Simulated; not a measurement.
# From PBE to G0W0: GaS/GaS/GaS (GaSe type multilayer), part 3 of 3

Aim: the quasiparticle gap of GaS/GaS/GaS (GaSe type multilayer), starting from PBE.

PBE, then G0W0 on it, plane waves, PAW. Known limits of the many-body steps: finite bands, screening cutoff and k mesh; no spin-orbit coupling in G0W0; d shells not analysed; screening cutoff under 40 eV in some runs.

So far. Step 2 (The PBE band structure): Over mesh and path the gap is 1.869 eV, from k = (0.033, 0.033, 0.000) to k = (0.500, 0.000, 0.000). The least direct gap found is 1.975 eV, at k = Γ. On the 6×6×1 mesh alone the same run gives 1.877 eV, so that mesh misses an edge of PBE: 1.877 − 1.869 = +0.008 eV. The program's warnings for this run: xc potential rough in thin density. Step 3 (One-shot GW): Over all 7 irreducible mesh points the G0W0 gap is 2.714 eV, from k = Γ to k = (0.000, -0.500, 0.000).

### Step 4. Spin-orbit coupling

This run has two-component orbitals with spin-orbit coupling.

This step: DFT, PBE with spin-orbit coupling, plane waves, PAW; PAW set soft_1.

input.yaml

```yaml
crystal:
  lattice:
    - [3.5928531271, 0.0, 0.0]
    - [-1.7964265635, 3.1115020801, 0.0]
    - [0.0, 0.0, 63.4]
  atoms:
    - { symbol: Ga, position: [0.3333333333, 0.6666666667, 0.3974337625] }
    - { symbol: Ga, position: [0.3333333333, 0.6666666667, 0.3587999291] }
    - { symbol: S, position: [0.6666666667, 0.3333333333, 0.4145756687] }
    - { symbol: S, position: [0.6666666667, 0.3333333333, 0.3415912293] }
    - { symbol: Ga, position: [0.6666666667, 0.3333333333, 0.5193081373] }
    - { symbol: Ga, position: [0.6666666667, 0.3333333333, 0.4806918627] }
    - { symbol: S, position: [0.3333333333, 0.6666666667, 0.5364400293] }
    - { symbol: S, position: [0.3333333333, 0.6666666667, 0.4635599707] }
    - { symbol: Ga, position: [0.3333333333, 0.6666666667, 0.6412000709] }
    - { symbol: Ga, position: [0.3333333333, 0.6666666667, 0.6025662375] }
    - { symbol: S, position: [0.6666666667, 0.3333333333, 0.6584087707] }
    - { symbol: S, position: [0.6666666667, 0.3333333333, 0.5854243313] }
  periodic: [true, true, false]
kpoints:
  mp_grid: { grid: [6, 6, 1] }
  band_path:
    path:
      - [0.0, 0.0, 0.0]
      - [0.5, 0.0, 0.0]
      - [0.3333333333, 0.3333333333, 0.0]
      - [0.0333333333, 0.0333333333, 0.0]
    npoints: 1
hamiltonian:
  xc: pbe
  pseudopotentials: { kind: paw_fr, paw: { folder: soft_1 } }
scf:
  occupations: { method: fixed }
  n_extra_bands: 16
magnetization:
  noncollinear: true
  spin_orbit: true
output:
  eigenvalues: true
```

Command:

```sh
> dft run input.yaml --threads 3 --pin off --max-ram 92160MiB --backend cuda --events-out ev --progress --plain --runs-dir out --devices 1 --max-vram 13GiB
```

Numbers of over 12 decimals in the logs are rounded to 6 here.

The program printed:

```text
[...]
GPUs: using 1 of 1 available (devices: 1).
[...]
non-collinear run that drives no moment, with spin-orbit: no starting moment large enough to seed its density (crystal.atoms[].spin), no starting occupations that ask for one, no magnetisation constraint and no magnetic field, so the semilocal B_xc is pinned to zero
[...]
GPU FFT provider: cuFFT
GPU libraries: cuBLAS 13.8.2, cuFFT 12.4.0, cuSOLVER 12.3.4
Crystal: 12 atoms, lattice volume = 708.759 Å³
Basis set: ecut = 420 eV, 13639 PW (Γ)
Bands: 130, of which v1, the nominal top of the filled ones, is band 114 counted from 1 (113 counted from 0)
Symmetry: 12 space group operations + 12 with time reversal
[...]
k-points: 7 of 36 (time reversal used)
Projection manifold: j_resolved (fully-relativistic pseudo-atomic orbitals)
[...]
GPU buffer pool allocated for 270000 grid points (all kernels)
[...]
SCF iter   1: F=—  HF=-28120.068795 eV  |F-HF|=—  |Δ(HF+E_count)|=         —  Δρ=2.65e-2  dr2=5.59e0  dr2_m=0.00e0 (ungated)  ethr=3.10e-3  |M|=0.00e0 ∫|m|=0.00e0 μB  |m|>n=0.0e0 m-floor=0.0e0 τ_xc=0.0e0  β_m=0.30  ⟨swp⟩=6.7  Hψ=4892  notcnv=0  defer=74
[...]
spin=Noncollinear: Resta preconditioning applied to the charge; magnetization (m_x, m_y, m_z) channels mix plain (no charge-response kernel on spin).
[...]
concurrent solve slots: 2 of 3 are kept, ahead of what memory takes: no pass of the eigensolver takes more rounds on 2
[...]
SCF converged after 11 iterations
Magnetization: |M| = 0.0000 μB,  M = (+0.0000, +0.0000, +0.0000) μB
Absolute magnetization: 0.0000 μB (∫|m|)
  site 0: m = (+0.0000, +0.0000, +0.0000) μB, |m| = 0.0000 μB  (R = 0.97 Å)
  site 1: m = (+0.0000, +0.0000, +0.0000) μB, |m| = 0.0000 μB  (R = 0.97 Å)
  site 2: m = (+0.0000, +0.0000, +0.0000) μB, |m| = 0.0000 μB  (R = 0.97 Å)
  site 3: m = (+0.0000, +0.0000, +0.0000) μB, |m| = 0.0000 μB  (R = 0.97 Å)
  site 4: m = (+0.0000, +0.0000, +0.0000) μB, |m| = 0.0000 μB  (R = 0.97 Å)
  site 5: m = (+0.0000, +0.0000, +0.0000) μB, |m| = 0.0000 μB  (R = 0.97 Å)
  site 6: m = (+0.0000, +0.0000, +0.0000) μB, |m| = 0.0000 μB  (R = 0.97 Å)
  site 7: m = (+0.0000, +0.0000, +0.0000) μB, |m| = 0.0000 μB  (R = 0.97 Å)
  site 8: m = (+0.0000, +0.0000, +0.0000) μB, |m| = 0.0000 μB  (R = 0.97 Å)
  site 9: m = (+0.0000, +0.0000, +0.0000) μB, |m| = 0.0000 μB  (R = 0.97 Å)
  site 10: m = (+0.0000, +0.0000, +0.0000) μB, |m| = 0.0000 μB  (R = 0.97 Å)
  site 11: m = (+0.0000, +0.0000, +0.0000) μB, |m| = 0.0000 μB  (R = 0.97 Å)
Free energy (F): -28118.788233 eV
[...]
Internal energy: -28118.788233 eV  (E = F + TS)
E sigma→0 (E₀):  -28118.788233 eV
Fermi energy:    -5.802400 eV
[...]
--- Band table (eV; the first three rows and the last of 7) ---
  k-point 0: bands = [... 110 lower, -6.3197, -6.3197, -5.8024, -5.8024, -3.8293, -3.8293, -3.5706, -3.5706, ... 12 higher]
  k-point 1: bands = [... 110 lower, -6.1994, -6.1994, -5.9007, -5.9007, -2.7919, -2.7919, -2.7141, -2.7141, ... 12 higher]
  k-point 2: bands = [... 110 lower, -6.7040, -6.7040, -6.6807, -6.6807, -3.6879, -3.6879, -3.5069, -3.5069, ... 12 higher]
  k-point 6: bands = [... 110 lower, -7.5086, -7.4891, -7.4831, -7.4631, -3.7311, -3.7295, -3.5559, -3.5358, ... 12 higher]
```

Run time: 8.4 s. Hardware: 1 × NVIDIA H100 80GB HBM3 (shared by 6 runs) with 3 threads of AMD EPYC 7R13 (Zen 3), shared host; peak memory 1.3 GiB.

Numbers from this step:

| Property | Result |
| --- | --- |
| gap | 1.867 eV |
| valence top at | k = (0.033, 0.033, 0.000) |
| conduction bottom at | M |
| least direct gap | 1.973 eV |
| cell height | 63.4 Å |
| thickness between outer atoms | 20.09 Å |
| ionisation potential (top face) | 5.794 eV |
| electron affinity (top face) | 3.927 eV |

Over mesh and listed points the gap is 1.867 eV, from k = (0.033, 0.033, 0.000) to k = (0.500, 0.000, 0.000). The least direct gap found is 1.973 eV, at k = Γ. On the 6×6×1 mesh alone the same run gives 1.875 eV, so that mesh misses an edge of PBE+SOC: 1.875 − 1.867 = +0.008 eV. PBE+SOC against PBE: 1.867 − 1.869 = −0.002 eV, with the same mesh, set of files (read in its fully relativistic form for the spin-orbit run) and cutoff, and both edges at the same k points. The spin-orbit run sees mesh and listed points alone, so its gap is an upper bound: the coupling can move an edge off these points, the more so as this crystal has no centre of inversion, and the change over the zone, its sign included where it is small, is not known.

### Step 5. Side by side

Each gap is the least one over the points named; times are wall times on shared hosts, not benchmarks. A G0W0 time includes the run's own self-consistent start. Runs with listed points see these and the mesh alone, so an edge that moves elsewhere is missed. Rows marked * are further runs, not shown as steps, whose inputs differ from the G0W0 step on the same start in the columns given; solver thresholds can differ too. Symmetry makes (0.500, 0.000, 0.000) and (0.000, -0.500, 0.000) one point.

```csv
level,mesh,"files, cutoff","bands summed, screening",points,gap (eV),valence top,conduction bottom,least direct gap (eV),time
PBE,6×6×1,"soft_1 PAW, 420 eV",-,mesh and path,1.869,"(0.033, 0.033, 0.000)","(0.500, 0.000, 0.000)",1.975,10 s
PBE+SOC,6×6×1,"soft_1 PAW, 420 eV",-,mesh and listed points,1.867,"(0.033, 0.033, 0.000)","(0.500, 0.000, 0.000)",1.973,8.4 s
G0W0@PBE*,6×6×1,"soft_1 PAW, 420 eV","433, 38 eV",all 7 irreducible mesh points,2.575,Γ,"(0.000, -0.500, 0.000)",3.107,41 s
G0W0@PBE,6×6×1,"soft_1 PAW, 420 eV","999, 70 eV",all 7 irreducible mesh points,2.714,Γ,"(0.000, -0.500, 0.000)",3.149,96 s
```

### Step 6. Summary of results

| Item | Value |
| --- | --- |
| PBE gap over mesh and path | 1.869 eV, from k = (0.033, 0.033, 0.000) to k = (0.500, 0.000, 0.000) |
| G0W0@PBE gap over all 7 irreducible mesh points | 2.714 eV, from k = Γ to k = (0.000, -0.500, 0.000) |
| PBE+SOC gap over mesh and listed points | 1.867 eV |
| GW settings | 6×6×1 mesh, 942 empty bands, screening to 70 eV, PAW set soft_1 files |
| known limits | finite bands, screening cutoff and k mesh; no spin-orbit coupling in G0W0; d shells not analysed; screening cutoff under 40 eV in some runs |

In words: Over all 7 irreducible mesh points the G0W0 gap is 2.714 eV, from k = Γ to k = (0.000, -0.500, 0.000). The PBE gap of this run on the mesh is 1.877 eV. The two states that bound the G0W0 gap lie that far apart at the start, so the correction of the gap is 2.714 − 1.877 = +0.837 eV. The valence state moves by −6.287 − (−5.805) = −0.482 eV and the conduction state by −3.573 − (−3.928) = +0.355 eV, on the run's own scale; with 433 bands the edge states move by −0.185 and +0.513 eV, so the split between the edges depends on the bands and cutoff. Over mesh and path, PBE puts the valence top at k = (0.033, 0.033, 0.000), where no G0W0 correction was computed. The G0W0 gap over the whole zone is therefore not known from this run; at its settings it can only be equal to or under the 2.714 eV found, and no correction is carried over from another point. For the start itself the gap is 1.869 eV over mesh and path and 1.877 eV on the mesh of the G0W0 run. From 433 bands and 38 eV to 999 bands and 70 eV the gap moves by 2.714 − 2.575 = +0.139 eV; bands and screening cutoff rise together, so their parts are not told apart. Two runs can't test a law of convergence, so the limit is not known. PBE+SOC against PBE: 1.867 − 1.869 = −0.002 eV, with the same mesh, set of files (read in its fully relativistic form for the spin-orbit run) and cutoff, and both edges at the same k points. The spin-orbit run sees mesh and listed points alone, so its gap is an upper bound: the coupling can move an edge off these points, the more so as this crystal has no centre of inversion, and the change over the zone, its sign included where it is small, is not known. What spin-orbit coupling does to the G0W0 levels was not computed, so no sum with the G0W0 gap is formed. For the G0W0 step: the program's warnings for this run: eigensolver not converged. The G0W0 runs are scalar-relativistic. One-shot GW is known to converge slowly in bands for compounds with shallow d shells. The cell holds Ga; the filling of the d shell and its place against the gap were not analysed here. No pair of G0W0 runs that differ in the mesh alone is shown (6×6×1 is a supercell whose nearest images lie 22 Å apart), so the error from the mesh is not known here. G0W0 is shown with one set of atomic data (soft_1 PAW), so the error from the files is not known here. A screening cutoff under 40 eV is crude: G0W0@PBE with 433 bands at 38 eV.

[Paths, hosts, dates, memory and timing lines, banners, echoed tables and standing remarks are left out of the program output.]

[Logs are printed without paths, hosts, clocks, repeated set-up lines and the standing remarks that a program may print on its own settings, such as how far it seeks lower states.]

[Runs of the session that timed out or met a known fault of the program may be left out.]

[Cells called generated may have been cut or substituted from an entry of the Crystallography Open Database or the Materials Project.]

[Hosts, paths, dates, database ids (printed as entryN), source tags and the programs' standing remarks are cut or masked in the printed files.]
